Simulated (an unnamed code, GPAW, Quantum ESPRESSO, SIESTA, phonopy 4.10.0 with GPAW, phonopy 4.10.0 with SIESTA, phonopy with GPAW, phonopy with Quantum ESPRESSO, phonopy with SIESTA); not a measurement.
# ScAlS3 (Pm-3m): frozen phonons in the unit cell, part 2 of 2

Is this structure of ScAlS3 (Pm-3m) stable at the zone centre, and do the programs agree?

Quantum ESPRESSO 7.5; DFT LDA, scalar-relativistic, plane waves, PseudoDojo norm-conserving pseudopotentials (first level; the others are named where they enter).

So far, highest optical zone-centre mode (no LO-TO term) (cm⁻¹): step 5 (force constants by phonopy, Quantum ESPRESSO LDA (own cell)) 510.

The structure was built from a prototype and need not be the compound's stable phase.

### Step 7. Displaced cells, GPAW LDA (own cell)

Level of this step: DFT LDA, scalar-relativistic, plane waves, GPAW PAW setups (GPAW).

forces.py reads:

```python
import os
import numpy as np
from ase.io import read, write
from gpaw import GPAW, PW, FermiDirac
from glob import glob
from ase.parallel import parprint, world

def calculator(label):
    return GPAW(mode=PW(500), xc='LDA', kpts={'size': (8, 8, 8), 'gamma': True}, occupations=FermiDirac(0.1),
                convergence={'forces': 1e-4, 'density': 1e-7}, maxiter=200, txt=label + '.txt')

forces = []
for name in sorted(glob('POSCAR-*')):
    atoms = read(name, format='vasp')
    atoms.calc = calculator(name.replace('POSCAR', 'disp'))
    forces.append(atoms.get_forces())
    parprint(name, 'energy', round(atoms.get_potential_energy(), 6), 'eV  largest force', round(float(abs(forces[-1]).max()), 5), 'eV/A', flush=True)
if world.rank == 0:
    np.save('forces.npy', np.array(forces))
```

POSCAR reads:

```
Sc Al S 
 1.0000000000000000
     4.5043398999999962    0.0000000000000000    0.0000000000000000
     0.0000000000000000    4.5043398999999962    0.0000000000000000
     0.0000000000000000    0.0000000000000000    4.5043398999999962
 Sc  Al  S  
   1   1   3
Direct
  0.0000000000000000  0.0000000000000000  0.0000000000000000
  0.5000000000000000  0.5000000000000000  0.5000000000000000
  0.5000000000000000  0.5000000000000000  0.0000000000000000
  0.5000000000000000  0.0000000000000000  0.5000000000000000
  0.0000000000000000  0.5000000000000000  0.5000000000000000
```

displace.py reads:

```python
import phonopy
from phonopy.interface.calculator import read_crystal_structure, write_supercells_with_displacements

cell, info = read_crystal_structure('POSCAR', interface_mode='vasp')
ph = phonopy.Phonopy(cell, supercell_matrix=[1, 1, 1], primitive_matrix='P')
ph.generate_displacements(distance=0.03)
write_supercells_with_displacements('vasp', ph.supercell, ph.supercells_with_displacements)
ph.save('phonopy_disp.yaml')
print(len(ph.supercells_with_displacements), 'displaced supercells of', len(ph.supercell), 'atoms')
```

The run is started by

```console
python displace.py
mpirun -n 4 gpaw python forces.py
```

The program printed:

```text
POSCAR-001 energy -27.316238 eV  largest force 0.15536 eV/A
POSCAR-002 energy -27.309083 eV  largest force 0.39682 eV/A
POSCAR-003 energy -27.310512 eV  largest force 0.38863 eV/A
```

Worked out from the results:

- net force left over, by displaced cell: 0, 0, 0 eV/Å

The largest force components lie between 0.16 and 0.40 eV/Å.

### Step 8. Force constants by phonopy, GPAW LDA (own cell)

phonons.py reads:

```python
import numpy as np
import phonopy

ph = phonopy.load('phonopy_disp.yaml', produce_fc=False, is_nac=False)
f = np.load('forces.npy')
ph.forces = f - f.mean(axis=1, keepdims=True)
ph.produce_force_constants()
ph.symmetrize_force_constants()
ph.run_qpoints([[0, 0, 0]])
print('THz', np.round(ph.qpoints.frequencies[0], 3))
ph.set_irreps([0, 0, 0], degeneracy_tolerance=0.05)
ph.show_irreps()
```

The run is started by

```console
python phonons.py
```

The program printed:

```text
THz [-7.1   -7.1   -7.1   -6.159 -6.159 -6.159  0.     0.     0.     3.036
  3.036  3.036 15.295 15.295 15.295]

-------------------------------
  Irreducible representations
-------------------------------
q-point: [0. 0. 0.]
Point group: m-3m
Point group at q-point: m-3m

Original rotation matrices:

     1         2         3         4         5         6
 --------  --------  --------  --------  --------  --------
  1  0  0  -1  0  0   0 -1  0   0  1  0  -1  0  0   1  0  0
  0  1  0   0 -1  0   1  0  0  -1  0  0   0 -1  0   0  1  0
  0  0  1   0  0 -1   0  0  1   0  0 -1   0  0  1   0  0 -1

     7         8         9        10        11        12
 --------  --------  --------  --------  --------  --------
  0  1  0   0 -1  0   1  0  0  -1  0  0   0 -1  0   0  1  0
 -1  0  0   1  0  0   0 -1  0   0  1  0  -1  0  0   1  0  0
  0  0  1   0  0 -1   0  0 -1   0  0  1   0  0 -1   0  0  1

    13        14        15        16        17        18
 --------  --------  --------  --------  --------  --------
 -1  0  0   1  0  0   0  1  0   0 -1  0   0  0  1   0  0 -1
  0  1  0   0 -1  0   1  0  0  -1  0  0   1  0  0  -1  0  0
  0  0 -1   0  0  1   0  0 -1   0  0  1   0  1  0   0 -1  0

    19        20        21        22        23        24
 --------  --------  --------  --------  --------  --------
  0  0  1   0  0 -1   0  0  1   0  0 -1   0  0  1   0  0 -1
  0 -1  0   0  1  0  -1  0  0   1  0  0   0  1  0   0 -1  0
  1  0  0  -1  0  0   0 -1  0   0  1  0  -1  0  0   1  0  0

    25        26        27        28        29        30
 --------  --------  --------  --------  --------  --------
  0  0 -1   0  0  1   0  0 -1   0  0  1   0  0 -1   0  0  1
  1  0  0  -1  0  0   0 -1  0   0  1  0  -1  0  0   1  0  0
  0 -1  0   0  1  0  -1  0  0   1  0  0   0  1  0   0 -1  0

    31        32        33        34        35        36
 --------  --------  --------  --------  --------  --------
  0  0 -1   0  0  1   0  1  0   0 -1  0   1  0  0  -1  0  0
[...]
37        38        39        40        41        42
 --------  --------  --------  --------  --------  --------
[...]
43        44        45        46        47        48
 --------  --------  --------  --------  --------  --------
[...]
Transformation matrix:

 1.000  0.000  0.000
 0.000  1.000  0.000
 0.000  0.000  1.000

Rotation matrices after transformation matrix:

     E         i        C4        S4       C4^2       sgh
 --------  --------  --------  --------  --------  --------
[...]
C4        S4       C4^2       sgh       C2        sgd
 --------  --------  --------  --------  --------  --------
[...]
C4^2       sgh       C2        sgd       C3        S6
 --------  --------  --------  --------  --------  --------
[...]
C2        sgd       C3        S6        C4        S4
 --------  --------  --------  --------  --------  --------
[...]
C3        S6        C2        sgd       C3        S6
 --------  --------  --------  --------  --------  --------
[...]
C4        S4        C3        S6        C4        S4
 --------  --------  --------  --------  --------  --------
[...]
0  1  0   0 -1  0   0  0  1   0  0 -1   0  0  1   0  0 -1
  1  0  0  -1  0  0   1  0  0  -1  0  0   0 -1  0   0  1  0

    C3        S6        C2        sgd       C3        S6
 --------  --------  --------  --------  --------  --------
  0 -1  0   0  1  0  -1  0  0   1  0  0   0 -1  0   0  1  0
  0  0  1   0  0 -1   0  0  1   0  0 -1   0  0 -1   0  0  1
 -1  0  0   1  0  0   0  1  0   0 -1  0   1  0  0  -1  0  0

    C2        sgd       C3        S6        C4        S4
 --------  --------  --------  --------  --------  --------
 -1  0  0   1  0  0   0  1  0   0 -1  0   1  0  0  -1  0  0
  0  0 -1   0  0  1   0  0 -1   0  0  1   0  0 -1   0  0  1
  0 -1  0   0  1  0  -1  0  0   1  0  0   0  1  0   0 -1  0

Character table:

  1 (  -7.100): T1u
    ( 3,   0.0) ( 3, 180.0) ( 1,   0.0) ( 1, 180.0) ( 1, 180.0) ( 1,   0.0)
    ( 1,   0.0) ( 1, 180.0) ( 1, 180.0) ( 1,   0.0) ( 1, 180.0) ( 1,   0.0)
    ( 1, 180.0) ( 1,   0.0) ( 1, 180.0) ( 1,   0.0) ( 0,   0.0) ( 0,   0.0)
    ( 1, 180.0) ( 1,   0.0) ( 0,   0.0) ( 0,   0.0) ( 1,   0.0) ( 1, 180.0)
    ( 0,   0.0) ( 0,   0.0) ( 1, 180.0) ( 1,   0.0) ( 0,   0.0) ( 0,   0.0)
    ( 1,   0.0) ( 1, 180.0) ( 0,   0.0) ( 0,   0.0) ( 1,   0.0) ( 1, 180.0)
    ( 0,   0.0) ( 0,   0.0) ( 1, 180.0) ( 1,   0.0) ( 0,   0.0) ( 0,   0.0)
    ( 1, 180.0) ( 1,   0.0) ( 0,   0.0) ( 0,   0.0) ( 1,   0.0) ( 1, 180.0)

  4 (  -6.159): T2u
    ( 3,   0.0) ( 3, 180.0) ( 1, 180.0) ( 1,   0.0) ( 1, 180.0) ( 1,   0.0)
    ( 1, 180.0) ( 1,   0.0) ( 1, 180.0) ( 1,   0.0) ( 1,   0.0) ( 1, 180.0)
    ( 1, 180.0) ( 1,   0.0) ( 1,   0.0) ( 1, 180.0) ( 0,   0.0) ( 0,   0.0)
    ( 1,   0.0) ( 1, 180.0) ( 0,   0.0) ( 0,   0.0) ( 1, 180.0) ( 1,   0.0)
    ( 0,   0.0) ( 0,   0.0) ( 1,   0.0) ( 1, 180.0) ( 0,   0.0) ( 0,   0.0)
    ( 1, 180.0) ( 1,   0.0) ( 0,   0.0) ( 0,   0.0) ( 1, 180.0) ( 1,   0.0)
    ( 0,   0.0) ( 0,   0.0) ( 1,   0.0) ( 1, 180.0) ( 0,   0.0) ( 0,   0.0)
    ( 1,   0.0) ( 1, 180.0) ( 0,   0.0) ( 0,   0.0) ( 1, 180.0) ( 1,   0.0)

  7 (   0.000): T1u
[...]
10 (   3.036): T1u
[...]
13 (  15.295): T1u
    ( 3,   0.0) ( 3, 180.0) ( 1,   0.0) ( 1, 180.0) ( 1, 180.0) ( 1,   0.0)
    ( 1,   0.0) ( 1, 180.0) ( 1, 180.0) ( 1,   0.0) ( 1, 180.0) ( 1,   0.0)
    ( 1, 180.0) ( 1,   0.0) ( 1, 180.0) ( 1,   0.0) ( 0,   0.0) ( 0,   0.0)
    ( 1, 180.0) ( 1,   0.0) ( 0,   0.0) ( 0,   0.0) ( 1,   0.0) ( 1, 180.0)
    ( 0,   0.0) ( 0,   0.0) ( 1, 180.0) ( 1,   0.0) ( 0,   0.0) ( 0,   0.0)
    ( 1,   0.0) ( 1, 180.0) ( 0,   0.0) ( 0,   0.0) ( 1,   0.0) ( 1, 180.0)
    ( 0,   0.0) ( 0,   0.0) ( 1, 180.0) ( 1,   0.0) ( 0,   0.0) ( 0,   0.0)
    ( 1, 180.0) ( 1,   0.0) ( 0,   0.0) ( 0,   0.0) ( 1,   0.0) ( 1, 180.0)
```

Numbers from this step:

* highest optical zone-centre mode (no LO-TO term): 510.2 cm⁻¹
* lowest optical zone-centre mode: -236.8 cm⁻¹

No LO-TO term; unit eigenvectors of the mass-weighted matrix. Modes at Γ, with each element's share of the kinetic energy (negative means imaginary):

```tsv
mode	frequency (cm⁻¹)	symmetry	Sc %	Al %	S %
1	-236.8	T1u	59	0	41
2	-236.8	T1u	59	0	41
3	-236.8	T1u	59	0	41
4	-205.4	T2u	0	0	100
5	-205.4	T2u	0	0	100
6	-205.4	T2u	0	0	100
7	0.0	T1u	27	16	57
8	0.0	T1u	27	16	57
9	0.0	T1u	27	16	57
10	101.3	T1u	15	44	41
11	101.3	T1u	15	44	41
12	101.3	T1u	15	44	41
13	510.2	T1u	0	39	61
14	510.2	T1u	0	39	61
15	510.2	T1u	0	39	61
```

The highest optical mode goes from 509.5 cm⁻¹ in the first level to 510.2 cm⁻¹, in a cell 0.4 % larger.

### Step 9. The two compared: Quantum ESPRESSO LDA PseudoDojo 70 (own cell) and GPAW LDA 500 (own cell)

Modes are matched by rank at each shared wavevector, so modes of unlike symmetry can be paired where their order differs.

Numbers from this step:

| Quantity | Value |
| --- | --- |
| root-mean-square difference | 0.93 cm⁻¹ |
| largest difference | 1.71 cm⁻¹ |

Mode numbers are those of the first run; the acoustic modes at Γ are left out. Frequencies side by side, by row:

```tsv
q (reciprocal lattice)	mode	Quantum ESPRESSO LDA PseudoDojo 70 (own cell) (cm⁻¹)	GPAW LDA 500 (own cell) (cm⁻¹)
0 0 0	1	-236.5	-236.8
0 0 0	2	-236.5	-236.8
0 0 0	3	-236.5	-236.8
0 0 0	4	-205.5	-205.4
0 0 0	5	-205.5	-205.4
0 0 0	6	-205.5	-205.4
0 0 0	10	103	101.3
0 0 0	11	103	101.3
0 0 0	12	103	101.3
0 0 0	13	509.5	510.2
0 0 0	14	509.5	510.2
0 0 0	15	509.5	510.2
```

The largest difference on the solved modes is 1.71 cm⁻¹, 0.34 % of the first level's highest frequency.

### Step 10. Forces on displaced atoms, SIESTA LDA SZP

Strictly confined atomic orbitals (SZP) keep the basis small; forces then carry an error of the basis and a ripple from the real-space grid.

This step: DFT LDA, numerical atomic orbitals (SZP), PseudoDojo norm-conserving pseudopotentials converted to PSML (SIESTA 5.4.2).

forces.py reads:

```python
import os
import numpy as np
from ase.io import read, write
from ase.units import Rydberg
from ase.calculators.siesta import Siesta
from ase.calculators.siesta.parameters import Species
from glob import glob

def calculator(label):
    return Siesta(label='siesta', directory=label, command='mpirun -n 4 siesta < PREFIX.fdf > PREFIX.out', xc='PW92', basis_set='SZP',
                  energy_shift=0.005 * Rydberg, mesh_cutoff=800 * Rydberg, spin='non-polarized', pseudo_path=os.path.abspath('pseudo'), symlink_pseudos=True,
                  species=[Species(symbol=e, basis_set='SZP', pseudopotential=e + '.psml') for e in ['Sc', 'Al', 'S']],
                  fdf_arguments={'kgrid.MonkhorstPack': ['8 0 0 0.0', '0 8 0 0.0', '0 0 8 0.0'], 'SCF.DM.Tolerance': 1e-6, 'MaxSCFIterations': 200, 'SCF.MustConverge': True,
                                 'ElectronicTemperature': '0.1 eV', 'SCF.Mixer.Weight': 0.2, 'SCF.Mixer.History': 8, 'Diag.ParallelOverK': True,
                                 'Grid.CellSampling': ['0.5 0.5 0.0', '0.5 0.0 0.5', '0.0 0.5 0.5']})

forces = []
for name in sorted(glob('POSCAR-*')):
    atoms = read(name, format='vasp')
    atoms.calc = calculator(name.replace('POSCAR', 'disp'))
    forces.append(atoms.get_forces())
    print(name, 'energy', round(atoms.get_potential_energy(), 6), 'eV  largest force', round(float(abs(forces[-1]).max()), 5), 'eV/A', flush=True)
np.save('forces.npy', np.array(forces))
```

POSCAR reads:

```
Sc Al S 
 1.0000000000000000
     4.4977456999999985    0.0000000000000000    0.0000000000000000
     0.0000000000000000    4.4977456999999985    0.0000000000000000
     0.0000000000000000    0.0000000000000000    4.4977456999999985
 Sc  Al  S  
   1   1   3
Direct
  0.0000000000000000  0.0000000000000000  0.0000000000000000
  0.5000000000000000  0.5000000000000000  0.5000000000000000
  0.5000000000000000  0.5000000000000000  0.0000000000000000
  0.5000000000000000  0.0000000000000000  0.5000000000000000
  0.0000000000000000  0.5000000000000000  0.5000000000000000
```

displace.py is that of step 7.

The run is started by

```console
python displace.py
python forces.py
```

The program printed:

```text
POSCAR-001 energy -2285.091527 eV  largest force 0.15644 eV/A
POSCAR-002 energy -2285.082955 eV  largest force 0.51977 eV/A
POSCAR-003 energy -2285.084706 eV  largest force 0.49141 eV/A
```

Numbers from this step:

* net force left over, by displaced cell: 1.60e-4, 0, 1.90e-4 eV/Å

The largest force components lie between 0.16 and 0.52 eV/Å.

### Step 11. Force constants by phonopy, SIESTA LDA SZP

phonons.py is that of step 8.

The run is started by

```console
python phonons.py
```

The program printed:

```text
THz [-7.257 -7.257 -7.257 -6.245 -6.245 -6.245 -0.    -0.     0.     2.377
  2.377  2.377 17.337 17.337 17.337]

-------------------------------
  Irreducible representations
-------------------------------
q-point: [0. 0. 0.]
Point group: m-3m
Point group at q-point: m-3m

Original rotation matrices:

     1         2         3         4         5         6
 --------  --------  --------  --------  --------  --------
  1  0  0  -1  0  0   0 -1  0   0  1  0  -1  0  0   1  0  0
  0  1  0   0 -1  0   1  0  0  -1  0  0   0 -1  0   0  1  0
  0  0  1   0  0 -1   0  0  1   0  0 -1   0  0  1   0  0 -1

     7         8         9        10        11        12
 --------  --------  --------  --------  --------  --------
[...]
13        14        15        16        17        18
 --------  --------  --------  --------  --------  --------
[...]
37        38        39        40        41        42
[...]
43        44        45        46        47        48
[...]
Transformation matrix:

 1.000  0.000  0.000
 0.000  1.000  0.000
[...]
C2        sgd       C3        S6        C4        S4
[...]
C3        S6        C2        sgd       C3        S6
[...]
C4        S4        C3        S6        C4        S4
[...]
C3        S6        C2        sgd       C3        S6
 --------  --------  --------  --------  --------  --------
[...]
C2        sgd       C3        S6        C4        S4
 --------  --------  --------  --------  --------  --------
[...]
0  0 -1   0  0  1   0  0 -1   0  0  1   0  0 -1   0  0  1
  0 -1  0   0  1  0  -1  0  0   1  0  0   0  1  0   0 -1  0

Character table:

  1 (  -7.257): T1u
    ( 3,   0.0) ( 3, 180.0) ( 1,   0.0) ( 1, 180.0) ( 1, 180.0) ( 1,   0.0)
    ( 1,   0.0) ( 1, 180.0) ( 1, 180.0) ( 1,   0.0) ( 1, 180.0) ( 1,   0.0)
    ( 1, 180.0) ( 1,   0.0) ( 1, 180.0) ( 1,   0.0) ( 0,   0.0) ( 0,   0.0)
[...]
4 (  -6.245): T2u
[...]
7 (  -0.000): T1u
[...]
10 (   2.377): T1u
[...]
13 (  17.337): T1u
[...]
( 0,   0.0) ( 0,   0.0) ( 1, 180.0) ( 1,   0.0) ( 0,   0.0) ( 0,   0.0)
    ( 1, 180.0) ( 1,   0.0) ( 0,   0.0) ( 0,   0.0) ( 1,   0.0) ( 1, 180.0)
```

Worked out from the results:

* highest optical zone-centre mode (no LO-TO term): 578.3 cm⁻¹
* lowest optical zone-centre mode: -242.1 cm⁻¹

No LO-TO term; unit eigenvectors of the mass-weighted matrix. Modes at Γ, with each element's share of the kinetic energy (negative means imaginary):

```tsv
mode	frequency (cm⁻¹)	symmetry	Sc %	Al %	S %
1	-242.1	T1u	56	1	44
2	-242.1	T1u	56	1	44
3	-242.1	T1u	56	1	44
4	-208.3	T2u	0	0	100
5	-208.3	T2u	0	0	100
6	-208.3	T2u	0	0	100
7	0.0	T1u	27	16	57
8	0.0	T1u	27	16	57
9	0.0	T1u	27	16	57
10	79.3	T1u	17	43	39
11	79.3	T1u	17	43	39
12	79.3	T1u	17	43	39
13	578.3	T1u	0	40	60
14	578.3	T1u	0	40	60
15	578.3	T1u	0	40	60
```

Displacements in mode 3 (-242.1 cm⁻¹), the largest set to 1:
```
Sc1 -0.04  0.04  1.00
Al2 -0.01  0.00  0.13
S3   0.03 -0.03 -0.04
S4   0.03  0.00 -0.74
S5   0.00 -0.03 -0.74
```

Displacements in mode 11 (79.3 cm⁻¹), the largest set to 1:
```
Sc1 -0.49 -0.02 -0.12
Al2  1.00  0.04  0.25
S3  -0.41 -0.02  0.17
S4  -0.41  0.03 -0.10
S5   0.66 -0.02 -0.10
```

The highest optical mode goes from 510 cm⁻¹ in the first level to 578 cm⁻¹ in the same cell.

### Step 12. Side by side: Quantum ESPRESSO LDA PseudoDojo 70 (own cell) and SIESTA LDA SZP

Numbers from this step:

```
root-mean-square difference : 36.51 cm⁻¹
largest difference          : 68.78 cm⁻¹
```

Optical modes, paired by symmetry label. Frequencies side by side, by row:

```tsv
q (reciprocal lattice)	mode	Quantum ESPRESSO LDA PseudoDojo 70 (own cell) (cm⁻¹)	SIESTA LDA SZP (cm⁻¹)
0 0 0	1	-236.5	-242.1
0 0 0	2	-236.5	-242.1
0 0 0	3	-236.5	-242.1
0 0 0	4	-205.5	-208.3
0 0 0	5	-205.5	-208.3
0 0 0	6	-205.5	-208.3
0 0 0	10	103	79.29
0 0 0	11	103	79.29
0 0 0	12	103	79.29
0 0 0	13	509.5	578.3
0 0 0	14	509.5	578.3
0 0 0	15	509.5	578.3
```

The largest difference on the solved modes is 68.8 cm⁻¹, 13 % of the first level's highest frequency, on a mode that goes from 510 to 578 cm⁻¹.

### Step 13. All levels side by side

Results are set side by side.

Optical modes at the zone centre, no LO-TO term. Levels:

```tsv
level	volume (Å³/atom)	highest (cm⁻¹)	median (cm⁻¹)	lowest optical (cm⁻¹)	imaginary modes
Quantum ESPRESSO LDA PseudoDojo 70 (own cell)	18.2	509.5	-51.3	-236.5	6
GPAW LDA 500 (own cell)	18.28	510.2	-52.1	-236.8	6
SIESTA LDA SZP	18.2	578.3	-64.5	-242.1	6
```

The highest mode spans 509.5 to 578.3 cm⁻¹ over the rows.

### Step 14. Results

* space group after relaxation: Pm-3m
* highest and lowest optical mode, Quantum ESPRESSO LDA PseudoDojo 70 (own cell): 510 and -236 cm⁻¹
* highest and lowest optical mode, GPAW LDA 500 (own cell): 510 and -237 cm⁻¹
* highest and lowest optical mode, SIESTA LDA SZP: 578 and -242 cm⁻¹
* highest optical zone-centre mode (no LO-TO term) (first level): 509.5 cm⁻¹

With Quantum ESPRESSO LDA the optical modes of ScAlS3 at the zone centre run from 237i to 510 cm⁻¹, so the structure is a saddle point at this level. In the first level's cell, SIESTA LDA SZP misses Quantum ESPRESSO LDA PseudoDojo 70 by 7.2 % of its highest frequency (root mean square). Each in its own relaxed cell, GPAW LDA 500 misses Quantum ESPRESSO LDA PseudoDojo 70 by 0.18 % of its highest frequency (root mean square). GPAW LDA 500 (own cell) and SIESTA LDA SZP stand 7.0 % apart by the same measure. Imaginary modes count as negative numbers here; near zero a small change of the force constants moves a frequency far, so these shares overstate differences in soft modes and another measure could rank the levels otherwise. Where modes are paired by rank, a crossing of modes can hide larger changes than these shares show. Every level has imaginary modes at the zone centre, so this structure is a saddle point. These are harmonic frequencies at zero temperature: anharmonic shifts and linewidths and thermal expansion are left out. In a metal the frequencies hang on the k mesh and the smearing, most of all near Kohn anomalies. The unnamed code's run uses PAW files made for PBE under another functional. The structure is a hypothetical one, built on a prototype. The electrons are smeared by 0.1 eV in the forces, which acts like an electron temperature; in a metal or semimetal, modes can move by several per cent with it and with the k mesh.

[Host names and launcher messages were left out of these logs when they were recorded.]

[Logs are printed without paths, hosts, clocks, repeated set-up lines and the standing remarks that a program may print on its own settings, such as how far it seeks lower states.]

[Hosts, paths, dates, database ids (printed as entryN), source tags and the programs' standing remarks are cut or masked in the printed files.]
